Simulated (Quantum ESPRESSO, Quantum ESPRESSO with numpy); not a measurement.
# Strain and the band edges of LuBi (invented, zincblende type), part 3 of 3

What does a small strain do to the gap and valleys of LuBi (invented, zincblende type)? The cell was relaxed beforehand at this level; its volume lies 31.7 % under that of the starting entry.

Quantum ESPRESSO 7.5; DFT PBEsol, scalar-relativistic, plane waves, PseudoDojo norm-conserving pseudopotentials.

So far. Step 10 (Ground state of the strained cell: along z, -1 %): The run ends at a pressure of 0.38 GPa.

## (15) Strained cell: shear along [111], -1 %

bands.in

```
 &control
  verbosity = 'high'
    calculation='bands',
    prefix='x',
    outdir='./tmp',
    pseudo_dir='./pseudo',
 /
 &system
  nbnd = 27
    ibrav=0,
    nat=2,
    ntyp=2,
    ecutwfc=100.0,
    occupations='fixed',
 /
 &electrons
  diago_full_acc = .true.
  diago_thr_init = 1.0d-9
    conv_thr=1.0d-10,
    mixing_beta=0.7,
    electron_maxstep=100,
 /
 ATOMIC_SPECIES
 Lu    174.9668  Lu.upf
 Bi    208.9804  Bi.upf
CELL_PARAMETERS angstrom
    -0.068730472    3.402158373    3.402158373
     3.402158373   -0.068730472    3.402158373
     3.402158373    3.402158373   -0.068730472
ATOMIC_POSITIONS crystal
 Lu    -0.002496964  -0.002496964  -0.002496964
 Bi     0.252496964   0.252496964   0.252496964
K_POINTS crystal
 7
   0.000000000  0.500000000  0.500000000 1
   0.500000000  0.000000000  0.500000000 1
   0.500000000  0.500000000  0.000000000 1
   0.000000000  0.000000000  0.000000000 1
   0.000000000  0.500000000  0.500000000 1
   0.500000000  0.000000000  0.500000000 1
   0.500000000  0.500000000  0.000000000 1
```

On the command line:

```
$ OMP_NUM_THREADS=1 mpirun -n 4 pw.x -nk 4 -in bands.in > bands.out
```

What it wrote:

```text
[banner, memory and clock lines left out]
Program PWSCF v.7.5

     Atomic positions and unit cell read from directory:
     ./tmp/x.save/

     Message from routine setup:
     using ibrav=0 with symmetry is DISCOURAGED, use correct ibrav instead

     G-vector sticks info

     bravais-lattice index     =            0
     lattice parameter (alat)  =       9.0931  a.u.
     unit-cell volume          =     547.5874 (a.u.)^3
     number of atoms/cell      =            2
     number of atomic types    =            2
     number of electrons       =        40.00
[...]
11.4271  14.5606  15.3336

          k = 0.0071 0.0071 0.7002 (  9236 PWs)   bands (ev):

[...]
11.4271  14.5606  15.3336

          k = 0.0000 0.0000 0.0000 (  9245 PWs)   bands (ev):

[...]
14.3786  14.3786  14.5511

     [... levels at further points cut ...]
          k = 0.0071 0.0071 0.7002 (  9236 PWs)   bands (ev):

[...]
-13.1464  -1.4277   2.8925   2.8941   2.9005   2.9022   2.9039   2.9055
     2.9074   5.2501   7.5289   7.6675   9.0202   9.9614  11.1743  11.3884
    11.4271  14.5606  15.3336

     XML data file, pseudopotentials, collected wavefunctions
```

Elapsed: 4.5 s, on 4 MPI ranks of Arm Neoverse V1, shared host; peak memory 0.25 GiB; 18 s of CPU time.

From the highest filled level of the list; bands 1 to 20 are filled. Levels at the listed points:

```
 k1   k2   k3  band 18 (eV)  band 19 (eV)  band 20 (eV)  band 21 (eV)  band 22 (eV)  band 23 (eV)
  0  0.5  0.5        -2.417       -0.1386             0         1.353         2.294         3.507
0.5    0  0.5        -2.417       -0.1386             0         1.353         2.294         3.507
0.5  0.5    0        -2.417       -0.1386             0         1.353         2.294         3.507
  0    0    0       -0.4979       -0.4979       -0.3242         1.735         3.003         3.003
  0  0.5  0.5        -2.417       -0.1386             0         1.353         2.294         3.507
0.5    0  0.5        -2.417       -0.1386             0         1.353         2.294         3.507
0.5  0.5    0        -2.417       -0.1386             0         1.353         2.294         3.507
```

## (16) Deformation potentials

Levels of different cells share no zero. Differences between bands need none; single edges are taken against the potential at the nuclei and a deep semicore band.

This step: DFT PBEsol, scalar-relativistic, plane waves, PseudoDojo norm-conserving pseudopotentials (Quantum ESPRESSO with numpy post-processing).

This step gave:

```yaml
bulk_modulus: 37 GPa
conduction_volume_potential: 3.703 eV, from the deepest semicore band
valence_volume_potential: 2.532 eV, from the deepest semicore band
c11: 38.9 GPa
c12: 36 GPa
c44: 4.8 GPa
u_of_the_x_valleys: -1.549 eV, Herring-Vogt Xi_u of that conduction valley
effective_acoustic_potentials: 3.98 eV, electrons, as the scattering model takes them: the volume part, with a shear part where a uniaxial potential or b and d were obtained; below cubic symmetry the r.m.s. over the strain directions that were run, each counted once
volume_deformation_potential_of_the_gap: 1.17 eV, dE_gap/dlnV
pressure_coefficient_of_the_gap: -31.6 meV/GPa
```

Central differences at +-0.01; hydro per unit volume strain; trig: xy = yz = xz; mean over a degenerate set; potential at the nuclei: smooth potential under a Gaussian of 0.2 Å, mean over atoms; neither reference gives absolute potentials. Deformation, by row:

```
strain        band  point  kx (Å⁻¹)  ky (Å⁻¹)  kz (Å⁻¹)  dE/d(strain), from the electrostatic potential at the nuclei (eV)  the same from the deepest semicore band (eV)  lowest branch less the mean (eV)  highest branch less the mean (eV)
 hydro  conduction      X    -0.914         0         0                                                              1.958                                         3.703                                 -                                  -
 hydro  conduction      Γ         0         0         0                                                             -2.788                                        -1.043                                 -                                  -
 hydro     valence      X    -0.914         0         0                                                              0.787                                         2.532                                 0                                  0
    zz  conduction      X    -0.914         0         0                                                              2.477                                         4.219                                 -                                  -
    zz  conduction      X         0         0    -0.914                                                              0.928                                          2.67                                 -                                  -
    zz  conduction      Γ         0         0         0                                                             -2.784                                        -1.042                                 -                                  -
    zz     valence      X    -0.914         0         0                                                             -0.586                                         1.157                            -0.588                              0.588
    zz     valence      X         0         0    -0.914                                                              3.548                                          5.29                                 0                                  0
  trig  conduction      X    -0.914         0         0                                                             -0.016                                        -0.021                                 -                                  -
  trig  conduction      Γ         0         0         0                                                             -0.035                                         -0.04                                 -                                  -
  trig     valence      X    -0.914         0         0                                                              0.028                                         0.023                            -7.118                              7.118
```

One per cent more volume, by uniform scaling, moves the gap of 1.42 eV by +12 meV.

## (17) Outcome

```yaml
bulk_modulus: 37 GPa
conduction_volume_potential: 3.703 eV, from the deepest semicore band
valence_volume_potential: 2.532 eV, from the deepest semicore band
c11: 38.9 GPa
c12: 36 GPa
c44: 4.8 GPa
u_of_the_x_valleys: -1.549 eV, Herring-Vogt Xi_u of that conduction valley
effective_acoustic_potentials: 3.98 eV, electrons, as the scattering model takes them: the volume part, with a shear part where a uniaxial potential or b and d were obtained; below cubic symmetry the r.m.s. over the strain directions that were run, each counted once
volume_deformation_potential_of_the_gap: 1.17 eV, dE_gap/dlnV
pressure_coefficient_of_the_gap: -31.6 meV/GPa
```

In words: The gap changes by 1.17 eV per unit of uniform volume strain, and by -32 meV per GPa of hydrostatic pressure. Uniform shrinking of the cell narrows the gap. A stretch along a cube axis splits the equivalent conduction valleys, which repopulates them and changes the conductivity mass. Differences between bands need no reference. Shifts of a single edge depend on the reference, and neither one used here is absolute. Spin–orbit coupling is left out, which can shift and split bands of the heavier elements. The structure was built on a prototype and is not known to exist; its stability against other structures was not tested.

[Launcher and loader lines and one remark on files are left out of these logs.]

[Logs are printed without paths, hosts, clocks, repeated set-up lines and the standing remarks that a program may print on its own settings, such as how far it seeks lower states.]

[Hosts, paths, dates, database ids (printed as entryN), source tags and the programs' standing remarks are cut or masked in the printed files.]
